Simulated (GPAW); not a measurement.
## H2 in line between two Ni chains: converging a transmission

The cell holds 16 atoms: 14 Ni and 2 H. Its edges and angles: a = 9.000 Å, b = 9.000 Å, c = 31.558 Å, α = 90.0°, β = 90.0°, γ = 90.0°. Regions: left lead, 7 atoms (7 Ni); channel, 2 atoms (2 H); right lead, 7 atoms (7 Ni). Vacuum lies along a and b. The structure is stacked along c, and the current runs across the ab planes.

| Quantity | Value |
| --- | --- |
| method | GPAW LCAO, PAW setups; Landauer transmission from Green's functions with principal layers (ASE), zero bias (and 1 further level or step) |
| program | GPAW 26.7.0 |
| settings of one run | szp(dzp) basis, LDA, grid spacing 0.18 Å, smearing width 0.1 eV, energies (-2, 2, 0.05) eV, broadening 0.0001 eV, 1×1×3 SCF mesh, 11 k-points along the leads, period 10.8 Å, temperature 300 K, bias (0.1, 0.2, 0.5, 1, 1.5, 2) V, collinear spin, starting moments on Ni, summing to 14 μB |
| cost | 18 runs, 1.7 h in all on 1 thread of Intel Xeon 6975P-C (Granite Rapids), shared host (the runs of this entry) |
| notes | The geometry was built from estimated bond lengths and not relaxed, so the numbers describe this model structure. The currents use the zero-bias T(E) throughout, which holds only while the bias is small against the distance to the nearest feature. One magnetic start was tried; another order may lie lower. |
| conductance at the base settings | 1.03 G₀ |
| range over the k-points along the lead (2 to 30) | 0.994 to 1.04 G₀ |
| range over the density threshold (1.0e-6 to 0.1) | 1.03 to 1.04 G₀ |
| range over the grid spacing (0.14 to 0.3 Å) | 1.03 to 1.03 G₀ |
| range over the energy step (0.0125 to 0.2 eV) | 1.03 to 1.03 G₀ |

At the base settings the conductance, averaged at 300 K, is 1.03 G₀. In the k-points along the lead, 4 already gives the conductance within 3 % of the finest value tried; currents at finite bias may need more.

[Hosts, paths, dates, database ids (printed as entryN), source tags and the programs' standing remarks are cut or masked in the printed files.]
